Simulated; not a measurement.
## Current across vacuum gaps: Rh(100) / 4.75 Å vacuum / Rh(100) and others

Aim: how fast does the conductance fall with the vacuum gap, starting from Rh(100) / 4.75 Å vacuum / Rh(100)?

Method: plane-wave DFT, LDA, PAW files; density and current solved under bias between two reservoirs (Landauer), atoms on ideal sites; PAW set soft_1.

### Step 1. Starting point

The cell holds 26 atoms: 26 Rh. Its edges and angles: a = 2.689 Å, b = 2.689 Å, c = 64.387 Å, α = 90.0°, β = 90.0°, γ = 90.0°. It derives from Rh. Regions: left lead, 13 atoms (13 Rh); right lead, 13 atoms (13 Rh). Vacuum lies along c.

### Step 2. The sweep at 4.75 Å

The density is solved on a 7×7 mesh with one point along the slab's normal, since vacuum closes the cell; the transmission takes a finer 16×16 mesh, because tunnelling weighs small parts of the zone. The current is taken at 300 K, and the energy step of 0.036 eV resolves that Fermi function; the density is filled with the wider smearing of 0.1 eV, which the coarser mesh needs. The outer part of each lead acts as a reservoir.

input.yaml reads:

```yaml
crystal:
  lattice:
    - [2.6891977995, 0.0, 0.0]
    - [0.0, 2.6891977995, 0.0]
    - [0.0, 0.0, 64.3872]
  atoms:
    - { symbol: Rh, position: [0.0, 0.0, 0.1087172606] }
    - { symbol: Rh, position: [0.5, 0.5, 0.1382503044] }
    - { symbol: Rh, position: [0.0, 0.0, 0.1677833482] }
    - { symbol: Rh, position: [0.5, 0.5, 0.1973163921] }
    - { symbol: Rh, position: [0.0, 0.0, 0.2268494359] }
    - { symbol: Rh, position: [0.5, 0.5, 0.2563824797] }
    - { symbol: Rh, position: [0.0, 0.0, 0.2859155236] }
    - { symbol: Rh, position: [0.5, 0.5, 0.3154485674] }
    - { symbol: Rh, position: [0.0, 0.0, 0.3449816113] }
    - { symbol: Rh, position: [0.5, 0.5, 0.3745146551] }
    - { symbol: Rh, position: [0.0, 0.0, 0.4040476989] }
    - { symbol: Rh, position: [0.5, 0.5, 0.4335807428] }
    - { symbol: Rh, position: [0.0, 0.0, 0.4631137866] }
    - { symbol: Rh, position: [0.0, 0.0, 0.5368862134] }
    - { symbol: Rh, position: [0.5, 0.5, 0.5664192572] }
    - { symbol: Rh, position: [0.0, 0.0, 0.5959523011] }
    - { symbol: Rh, position: [0.5, 0.5, 0.6254853449] }
    - { symbol: Rh, position: [0.0, 0.0, 0.6550183887] }
    - { symbol: Rh, position: [0.5, 0.5, 0.6845514326] }
    - { symbol: Rh, position: [0.0, 0.0, 0.7140844764] }
    - { symbol: Rh, position: [0.5, 0.5, 0.7436175203] }
    - { symbol: Rh, position: [0.0, 0.0, 0.7731505641] }
    - { symbol: Rh, position: [0.5, 0.5, 0.8026836079] }
    - { symbol: Rh, position: [0.0, 0.0, 0.8322166518] }
    - { symbol: Rh, position: [0.5, 0.5, 0.8617496956] }
    - { symbol: Rh, position: [0.0, 0.0, 0.8912827394] }
kpoints:
  mp_grid: { grid: [7, 7, 1] }
hamiltonian:
  xc: lda
  pseudopotentials: { kind: paw, paw: { folder: soft_1 }, xc_functional: pbe }
scf:
  occupations: { method: fermi_dirac, width: 0.1 }
  max_iter: 80
output:
  current_voltage:
    leads: [[5, 7], [18, 20]]
    bias: [0.6]
    kmesh: [16, 16]
    de: 0.036
    electrode_ends: [12, 13]
  write_potential: true
  write_density: true
  volumetric_format: npy
  elf: true
```

Started as:

```console
dft run input.yaml --threads 4 --pin off --max-ram 15360MiB --backend cpu --events-out ev --progress --plain --runs-dir out
```

Numbers of over 12 decimals in the logs are rounded to 6 here.

What it wrote:

```text
Engine: dft, aarch64-unknown-linux-gnu
Pseudopotentials: kind: paw
Pseudopotential: Rh, paw, valence charge 17, recommended cutoff 420 eV (normal), soft_1/Rh.paw
Functional definition: SPW92
  exchange = slater_x
  correlation = pw_c
Crystal: 26 atoms, lattice volume = 465.634 Å³
Basis set: ecut = 420 eV, 9235 PW (Γ)
Bands: 266, of which v1, the nominal top of the filled ones, is band 221 counted from 1 (220 counted from 0)
Symmetry: 16 space group operations
Space group: P4/mmm (ITA 123), of the structure as read, at distance tolerance 7.8e-5 Å
k-points: 10 of 49
Non-local potential: Rh, projectors of the file, l = 0: 3, l = 1: 2, l = 2: 2, l = 3: 1
PAW form: soft (Blöchl's): semilocal exchange-correlation on the pseudo side does not see the compensation charge
PAW frozen core: Rh, regenerated for the run's functional, and the local potential with it (the file was generated under x = pbe(κ = 0.804, μ = 0.219515), c = pbe(β = 0.066725))
PAW one-centre angular grid: Rh, 590 points (default); XC on 64 Gauss nodes
Initial density: superposition of atomic densities (neutral atoms: chi_scale 0, normalization atom)
Initial wavefunctions: pseudopotential atomic-orbital guess
Functional: x = slater, c = lda
SCF iter   1: F=—  HF=-163256.893023 eV  |F-HF|=—  |Δ(HF+E_count)|=         —  Δρ=1.05e-1  dr2=5.13e1  ethr=3.10e-3  ⟨swp⟩=6.4  Hψ=9094  notcnv=0  defer=66
preconditioner: auto → LDOS  [metal: Δε(μ)=0.019 eV  Ē_g=6.174 eV  σ=0.100 eV  W_gap=0.05  n_scr=162 (ndim 8)  ℏωp=26.3 eV  f_vac=0.204  D(μ)=26.39/eV (n_scr^D=244)  β→1.0]
SCF iter   2: F=—  HF=-163270.563356 eV  |F-HF|=—  |Δ(HF+E_count)|=    1.37e1  Δρ=1.46e-1  dr2=9.16e1  ethr=3.10e-3  ⟨swp⟩=3.2  Hψ=7085  notcnv=0  defer=106
SCF iter   3: F=—  HF=-163242.755388 eV  |F-HF|=—  |Δ(HF+E_count)|=    2.78e1  Δρ=3.72e-2  dr2=5.62e0  ethr=3.10e-3  ⟨swp⟩=2.4  Hψ=5684  notcnv=0  defer=135
SCF iter   4: F=—  HF=-163240.866335 eV  |F-HF|=—  |Δ(HF+E_count)|=    1.89e0  Δρ=3.16e-3  dr2=1.90e-1  ethr=1.27e-3  ⟨swp⟩=3.8  Hψ=6302  notcnv=0  defer=129
SCF iter   5: F=—  HF=-163240.854834 eV  |F-HF|=—  |Δ(HF+E_count)|=   1.15e-2  Δρ=1.30e-3  dr2=6.48e-2  ethr=4.30e-5  ⟨swp⟩=2.3  Hψ=3747  notcnv=0  defer=119
SCF iter   6: F=—  HF=-163240.854874 eV  |F-HF|=—  |Δ(HF+E_count)|=   3.92e-5  Δρ=7.43e-4  dr2=6.78e-3  ethr=1.47e-5  ⟨swp⟩=1.8  Hψ=3203  notcnv=0  defer=119
SCF iter   7: F=—  HF=-163240.853867 eV  |F-HF|=—  |Δ(HF+E_count)|=   1.01e-3  Δρ=1.90e-4  dr2=5.93e-4  ethr=1.53e-6  ⟨swp⟩=2.5  Hψ=4081  notcnv=0  defer=119
SCF iter   8: F=—  HF=-163240.853812 eV  |F-HF|=—  |Δ(HF+E_count)|=   5.46e-5  Δρ=6.06e-5  dr2=6.20e-5  ethr=1.34e-7  ⟨swp⟩=2.4  Hψ=3882  notcnv=0  defer=119
SCF iter   9: F=—  HF=-163240.855074 eV  |F-HF|=—  |Δ(HF+E_count)|=   1.26e-3  Δρ=2.08e-5  dr2=3.87e-6  ethr=1.40e-8  ⟨swp⟩=2.5  Hψ=4977  notcnv=0  defer=119
SCF iter  10: F=—  HF=-163240.855074 eV  |F-HF|=—  |Δ(HF+E_count)|=   3.57e-7  Δρ=5.30e-6  dr2=7.43e-7  ethr=8.74e-10  ⟨swp⟩=2.4  Hψ=4097  notcnv=0  defer=119
SCF iter  11: F=-163240.855074 eV  HF=-163240.855074 eV  |F-HF|=6.41e-8  |Δ(HF+E_count)|=   2.40e-8  Δρ=3.81e-6  dr2=9.45e-8  ethr=2.26e-11  ⟨swp⟩=10.9  Hψ=10172  notcnv=0
SCF 1 converged in 11 iterations: F = -163240.855074 eV  dr2 = 9.45e-8
  greatest PAW one-centre occupation: 0.998 electrons in one spin orbital (limit 2), on the Rh atom at site 23 (counted from 0), in its partial waves of l = 0
bias +0 V, iteration  1: dr2 4.37e-2 eV, mean Fermi level 15.6906 eV
bias +0 V, iteration  2: dr2 3.93e-3 eV, mean Fermi level 15.6923 eV
bias +0 V, iteration  3: dr2 1.97e-4 eV, mean Fermi level 15.6907 eV
bias +0 V, iteration  4: dr2 6.03e-6 eV, mean Fermi level 15.6926 eV
bias +0 V, iteration  5: dr2 1.86e-6 eV, mean Fermi level 15.6936 eV
bias +0 V, iteration  6: dr2 2.46e-7 eV, mean Fermi level 15.6938 eV
bias +0 V, iteration  7: dr2 3.21e-8 eV, mean Fermi level 15.6939 eV
bias +0.6 V, iteration  1: dr2 2.23e3 eV, mean Fermi level 15.6736 eV
bias +0.6 V, iteration  2: dr2 1.20e2 eV, mean Fermi level 15.7071 eV
bias +0.6 V, iteration  3: dr2 8.81e0 eV, mean Fermi level 15.6937 eV
bias +0.6 V, iteration  4: dr2 4.30e-1 eV, mean Fermi level 15.6969 eV
bias +0.6 V, iteration  5: dr2 9.60e-3 eV, mean Fermi level 15.6970 eV
bias +0.6 V, iteration  6: dr2 8.51e-4 eV, mean Fermi level 15.6970 eV
bias +0.6 V, iteration  7: dr2 2.43e-4 eV, mean Fermi level 15.6966 eV
bias +0.6 V, iteration  8: dr2 1.75e-5 eV, mean Fermi level 15.6967 eV
bias +0.6 V, iteration  9: dr2 3.24e-6 eV, mean Fermi level 15.6967 eV
bias +0.6 V, iteration 10: dr2 3.43e-7 eV, mean Fermi level 15.6967 eV
bias +0.6 V, iteration 11: dr2 6.63e-8 eV, mean Fermi level 15.6967 eV
transmission: 194 of 1935 steps passed
transmission: 387 of 1935 steps passed
[...]
transmission: 1935 of 1935 steps passed
WARN: The output density's exchange-correlation potential varies sharply where the density is thin. Do not read a vacuum level from v_tot or v_xc, or from such a field of the output density. On a cell that repeats whose density bears no net charge and no dipole along the vacuum's axis use v_es (v_loc + v_h of the components); under efield.dipole_correction with no amplitude use v_es + v_field, which holds any externa [...]
SCF converged after 11 iterations
Free energy (F): -163240.855074 eV
Harris-Foulkes:  -163240.855074 eV  (|F-HF|=6.41e-8)
Internal energy: -163239.762805 eV  (E = F + TS)
E sigma→0 (E₀):  -163240.308940 eV
Entropy (-TS):   -1.092269 eV (-42.010 meV/atom)
Fermi energy:    15.689843 eV
--- Per-component energies (eV) ---
  E_band       = -5110.750170
  E_kinetic    = 13954.925411
  E_local      = -802126.536226  (includes V_loc(G=0)·N_el)
  E_nonlocal   = 7911.225851
  E_hartree    = 394651.850335
  E_xc         = -5207.639582
  E_vxc        = -6561.425697  (∫ρ·V_xc dr)
  E_paw        = -90484.651180  (= ΣΔE_a)
  E_vpaw       = -7592.706291  (= ΣTr[D̂ρ^β])
  E_aug_tail   = 0.000690  (compensation charges beyond the density's cutoff)
  E_ewald      = 318044.877366
  E_core_change = 16.184530  (= ΣΔE_core)
  E_smearing   = -1.092269  (= −TS)
  E_closure    = 0.000000  (closes the sum)
  Σ components = -163240.855074   (vs F -163240.855074, Δ=0.00e0)
--- Band table (eV; the first three rows and the last of 10) ---
  k-point 0: bands = [... 217 lower, 15.3692, 15.3738, 15.3738, 15.3745, 15.3745, 15.5584, 15.5584, 15.6500, ... 41 higher]
  k-point 1: bands = [... 217 lower, 14.9973, 15.0303, 15.0402, 15.0402, 15.0978, 15.1825, 15.3103, 15.3105, ... 41 higher]
  k-point 2: bands = [... 217 lower, 15.1704, 15.2156, 15.2308, 15.2450, 15.2453, 15.3199, 15.3390, 15.4035, ... 41 higher]
  k-point 9: bands = [... 217 lower, 16.3482, 16.3510, 16.3510, 16.3565, 16.3565, 16.3609, 16.3609, 16.3829, ... 41 higher]
--- Current–voltage curve ---
  leads      : [5, 7] from 7.00 to 29.82 and [18, 20] from 34.57 to 57.39 Å, reservoirs outside 21.52 and 42.87
  electrodes : end at 29.82 and 34.57 Å
  density    : 278 bands, filled at a thermal energy of 1.000e-1 eV; current at 300 K
  bias (V)   current (A)   every other point   every other energy   edges, levels   drop (V)   electrons moved   misfit (meV)   iterations
        +0      0.0000e0            0.0000e0             0.0000e0        0.0000e0     +0.000            0.00e0           17.4   7
      +0.6     7.6459e-6           7.4255e-6            7.6275e-6       7.8325e-8     +0.560           8.84e-3           26.2   11
  At 0 V the conductance is 1.4287e-5 S, 1.9755e14 S/m².
```

Run time: 9.5 min. Hardware: 4 threads of Arm Neoverse V1, shared host; peak memory 4.1 GiB; 29 min of CPU time.

This step gave:

```yaml
free_energy: -163240.8551 eV
energy_at_zero_smearing: -163240.3089 eV
fermi_energy: 15.69 eV
conductance_at_0_v: 1.98e14 S/m²
conductance_at_0_v_per_cell: 0.1844 G₀
current_at_0p6_v: 7.65e-6 A
voltage_drop_at_0p6_v: 0.5596 V
cell_area: 7.232 Å²
i_v_at_the_lowest_positive_bias_per_cell: 0.1645 G₀
```

Cell area 7.232 Å². The current through one cell, I by bias:

| bias (V) | current through one cell, I (μA) |
| --- | --- |
| 0.000 | 0 |
| 0.600 | 7.65 |

Curves for up to five of the biases; the window between the two Fermi levels is ±V/2. Transmission per spin, zone mean against energy, zero at the mean Fermi level; read off at these points:

| energy (eV) | 0 V | 0.6 V |
| --- | --- | --- |
| -0.576 | - | 0.149 |
| -0.540 | - | 0.166 |
| -0.504 | - | 0.158 |
| -0.468 | - | 0.156 |
| -0.432 | - | 0.169 |
| -0.360 | - | 0.194 |
| -0.324 | - | 0.204 |
| -0.288 | 0.207 | 0.144 |
| -0.252 | 0.250 | 0.157 |
| -0.216 | 0.224 | 0.172 |
| -0.180 | 0.215 | 0.177 |
| -0.144 | 0.212 | 0.198 |
| -0.108 | 0.219 | 0.181 |
| -0.072 | 0.212 | 0.182 |
| -0.036 | 0.207 | 0.169 |
| 0.000 | 0.173 | 0.172 |
| 0.036 | 0.173 | 0.171 |
| 0.072 | 0.182 | 0.165 |
| 0.108 | 0.187 | 0.166 |
| 0.144 | 0.214 | 0.163 |
| 0.180 | 0.189 | 0.166 |
| 0.216 | 0.189 | 0.138 |
| 0.252 | 0.180 | 0.137 |
| 0.288 | 0.164 | 0.138 |
| 0.324 | - | 0.138 |
| 0.360 | - | 0.141 |
| 0.432 | - | 0.134 |
| 0.468 | - | 0.125 |
| 0.504 | - | 0.125 |
| 0.540 | - | 0.123 |
| 0.576 | - | 0.127 |

Table of open channels of the leads at 0 V, zone mean by energy, zero at the Fermi level:

| energy (eV) | channels left | channels right |
| --- | --- | --- |
| -0.288 | 1.92 | 1.92 |
| -0.252 | 1.94 | 1.94 |
| -0.216 | 1.98 | 1.98 |
| -0.180 | 2.08 | 2.08 |
| -0.144 | 2.09 | 2.09 |
| -0.108 | 2.23 | 2.23 |
| -0.072 | 2.23 | 2.23 |
| -0.036 | 2.23 | 2.23 |
| 0.000 | 2.33 | 2.33 |
| 0.036 | 2.25 | 2.25 |
| 0.072 | 2.25 | 2.25 |
| 0.108 | 2.36 | 2.36 |
| 0.144 | 2.25 | 2.25 |
| 0.180 | 2.17 | 2.17 |
| 0.216 | 2.36 | 2.36 |
| 0.252 | 2.42 | 2.42 |
| 0.288 | 2.42 | 2.42 |

The Hartree potential energy less that at 0 V, planar mean, 0.6 V by z:

| z (Å) | Hartree potential energy less that at 0 V, planar mean, 0.6 V (eV) |
| --- | --- |
| 0 | 0.00616 |
| 2 | 0.117 |
| 4 | 0.226 |
| 6 | 0.302 |
| 8 | 0.302 |
| 10 | 0.301 |
| 12 | 0.299 |
| 14 | 0.296 |
| 16 | 0.293 |
| 18 | 0.289 |
| 20 | 0.283 |
| 22 | 0.280 |
| 24 | 0.276 |
| 26 | 0.264 |
| 28 | 0.255 |
| 30 | 0.270 |
| 32 | 0.0217 |
| 34 | -0.279 |
| 36 | -0.277 |
| 38 | -0.279 |
| 40 | -0.282 |
| 42 | -0.284 |
| 44 | -0.283 |
| 46 | -0.285 |
| 48 | -0.288 |
| 50 | -0.291 |
| 52 | -0.294 |
| 54 | -0.296 |
| 56 | -0.297 |
| 58 | -0.298 |
| 60 | -0.236 |
| 62 | -0.126 |
| 64 | -0.0153 |

Valence density in the ca plane at fractional y = 0.000, with atoms of Rh within 0.2 Å of it. It is the smooth field of the valence electrons, not physical close to the nuclei.

Ten even steps from '0' (0 e/Å³) to '9' (13 e/Å³), each cell a mean:
```
62000000378400000015862000000377400000000000
20000000133100000002320000000133100000000000
00000000000000000000000000000000000000000000
00000000000000000000000000000000000000000000
00000000000000000000000000000000000000000000
10000000012000000001210000000011000000000000
41000000256300000013641000000255300000000000
73000000389510000016972000000489400000000000
```
Columns run along c (16.0 Å, from fractional 0.72 to 0.97 of the cell), rows up along a (2.7 Å). Atoms in or near the plane, at fractional coordinates: Rh at (0.77, 0.00), Rh at (0.83, 0.00), Rh at (0.89, 0.00).

ELF in the ca plane at fractional y = 0.000, with atoms of Rh within 0.2 Å of it. It is the smooth field of the valence electrons, not physical close to the nuclei.

Ten even steps from '0' (0.00) to '9' (0.75), each cell a mean:
```
96322224799842222358996322224799852110000000
64332233477533323336764332233577632100000000
33333333334333333333432333333344322110000000
33333333333333333333333333333333332110000000
33333333333333333333333333333233332110000000
53333333356433333334653333333456422100000000
85322223688742222257885322223688742100000000
97322224899852222369997322224899852110000000
```
Columns run along c (16.0 Å, from fractional 0.72 to 0.97 of the cell), rows up along a (2.7 Å). Atoms in or near the plane, at fractional coordinates: Rh at (0.77, 0.00), Rh at (0.83, 0.00), Rh at (0.89, 0.00).

Electrostatic potential energy in the ca plane at fractional y = 0.000, with atoms of Rh within 0.2 Å of it. With pseudopotentials it is smooth inside the atoms' cores, unlike the true potential.

Values in eV, 5 rows by 16 columns, each cell a mean:
```
-23  18  11 -46 -10  18   1 -49   2  18 -10 -45  11  21  21  21
  7  16  16  -2  11  16  14  -4  14  16  11  -2  18  21  21  21
 15  15  16  13  16  15  16  13  16  15  16  13  19  21  21  21
 -3  17  14 -19   4  17  10 -21  11  17   5 -18  16  21  21  21
-29  18   9 -52 -15  19  -2 -56  -1  19 -15 -52   9  21  21  21
```
Columns run along c (16.0 Å, from fractional 0.72 to 0.97 of the cell; values clipped at the 3rd and 97th percentile), rows up along a (2.7 Å). Atoms in or near the plane, at fractional coordinates: Rh at (0.77, 0.00), Rh at (0.83, 0.00), Rh at (0.89, 0.00).

I/V at 0.6 V is 0.1645 G0 per cell.

By hand: at 0.6 V the transmission averages 0.164 per spin between −V/2 and V/2, so I ≈ G0 T V = 7.748×10⁻⁵ S × 0.164 × 0.6 V = 7.6e-6 A, against 7.6e-6 A from the program's sum.

### Step 3. The sweep at 6.5 Å, gap 6.5 A, plane to plane

The gap changes to 6.5 Å.

The cell differs from the one that the last finished run ended in (c 64.387 → 66.137 Å).

input.yaml reads:

```yaml
crystal:
  lattice:
    - [2.6891977995, 0.0, 0.0]
    - [0.0, 2.6891977995, 0.0]
    - [0.0, 0.0, 66.1372]
  atoms:
    - { symbol: Rh, position: [0.0, 0.0, 0.1058405859] }
    - { symbol: Rh, position: [0.5, 0.5, 0.1345921811] }
    - { symbol: Rh, position: [0.0, 0.0, 0.1633437763] }
    - { symbol: Rh, position: [0.5, 0.5, 0.1920953714] }
    - { symbol: Rh, position: [0.0, 0.0, 0.2208469666] }
    - { symbol: Rh, position: [0.5, 0.5, 0.2495985618] }
    - { symbol: Rh, position: [0.0, 0.0, 0.2783501569] }
    - { symbol: Rh, position: [0.5, 0.5, 0.3071017521] }
    - { symbol: Rh, position: [0.0, 0.0, 0.3358533473] }
    - { symbol: Rh, position: [0.5, 0.5, 0.3646049425] }
    - { symbol: Rh, position: [0.0, 0.0, 0.3933565376] }
    - { symbol: Rh, position: [0.5, 0.5, 0.4221081328] }
    - { symbol: Rh, position: [0.0, 0.0, 0.450859728] }
    - { symbol: Rh, position: [0.0, 0.0, 0.549140272] }
    - { symbol: Rh, position: [0.5, 0.5, 0.5778918672] }
    - { symbol: Rh, position: [0.0, 0.0, 0.6066434624] }
    - { symbol: Rh, position: [0.5, 0.5, 0.6353950575] }
    - { symbol: Rh, position: [0.0, 0.0, 0.6641466527] }
    - { symbol: Rh, position: [0.5, 0.5, 0.6928982479] }
    - { symbol: Rh, position: [0.0, 0.0, 0.7216498431] }
    - { symbol: Rh, position: [0.5, 0.5, 0.7504014382] }
    - { symbol: Rh, position: [0.0, 0.0, 0.7791530334] }
    - { symbol: Rh, position: [0.5, 0.5, 0.8079046286] }
    - { symbol: Rh, position: [0.0, 0.0, 0.8366562237] }
    - { symbol: Rh, position: [0.5, 0.5, 0.8654078189] }
    - { symbol: Rh, position: [0.0, 0.0, 0.8941594141] }
kpoints:
  mp_grid: { grid: [7, 7, 1] }
hamiltonian:
  xc: lda
  pseudopotentials: { kind: paw, paw: { folder: soft_1 }, xc_functional: pbe }
scf:
  occupations: { method: fermi_dirac, width: 0.1 }
  max_iter: 80
output:
  current_voltage:
    leads: [[5, 7], [18, 20]]
    bias: [0.6]
    kmesh: [16, 16]
    de: 0.036
    electrode_ends: [12, 13]
  write_potential: true
  write_density: true
  volumetric_format: npy
```

What it wrote:

```text
[...]
Crystal: 26 atoms, lattice volume = 478.290 Å³
Basis set: ecut = 420 eV, 9441 PW (Γ)
Bands: 266, of which v1, the nominal top of the filled ones, is band 221 counted from 1 (220 counted from 0)
Symmetry: 16 space group operations
[...]
k-points: 10 of 49
[...]
k-point 2: bands = [... 217 lower, 14.5888, 14.6687, 14.6706, 14.6932, 14.6932, 14.7766, 14.7790, 14.8531, ... 41 higher]
  k-point 9: bands = [... 217 lower, 15.7959, 15.7986, 15.7986, 15.8043, 15.8043, 15.8090, 15.8090, 15.8317, ... 41 higher]
--- Current–voltage curve ---
[...]
electrodes : end at 29.82 and 36.32 Å
  density    : 274 bands, filled at a thermal energy of 1.000e-1 eV; current at 300 K
[...]
At 0 V the conductance is 4.8402e-7 S, 6.6929e12 S/m².
[key lines of the parts left out:]
SCF converged after 12 iterations
Free energy (F): -163240.780835 eV
Fermi energy:    15.137677 eV
```

It took 9.1 min on 4 threads; peak memory 3.7 GiB.

This step gave:

| Quantity | Value |
| --- | --- |
| free energy | -163240.7808 eV |
| energy at zero smearing | -163240.2344 eV |
| Fermi energy | 15.14 eV |
| conductance at 0 V | 6.69e12 S/m² |
| conductance at 0 V per cell | 0.006247 G₀ |
| current at 0.6 V | 2.72e-7 A |
| voltage drop at 0.6 V | 0.5978 V |
| I/V at the lowest positive bias, per cell | 0.005850 G₀ |

Cell area 7.232 Å². Table of current through one cell, I by bias:

| bias (V) | current through one cell, I (nA) |
| --- | --- |
| 0.000 | 0 |
| 0.600 | 272 |

I/V at 0.6 V is 0.005850 G0 per cell, against 0.1645 at 4.75 Å.

[end of part 1 of 2]

[Logs are printed without paths, hosts, clocks, repeated set-up lines and the standing remarks that a program may print on its own settings, such as how far it seeks lower states.]

[Hosts, paths, dates, database ids (printed as entryN), source tags and the programs' standing remarks are cut or masked in the printed files.]
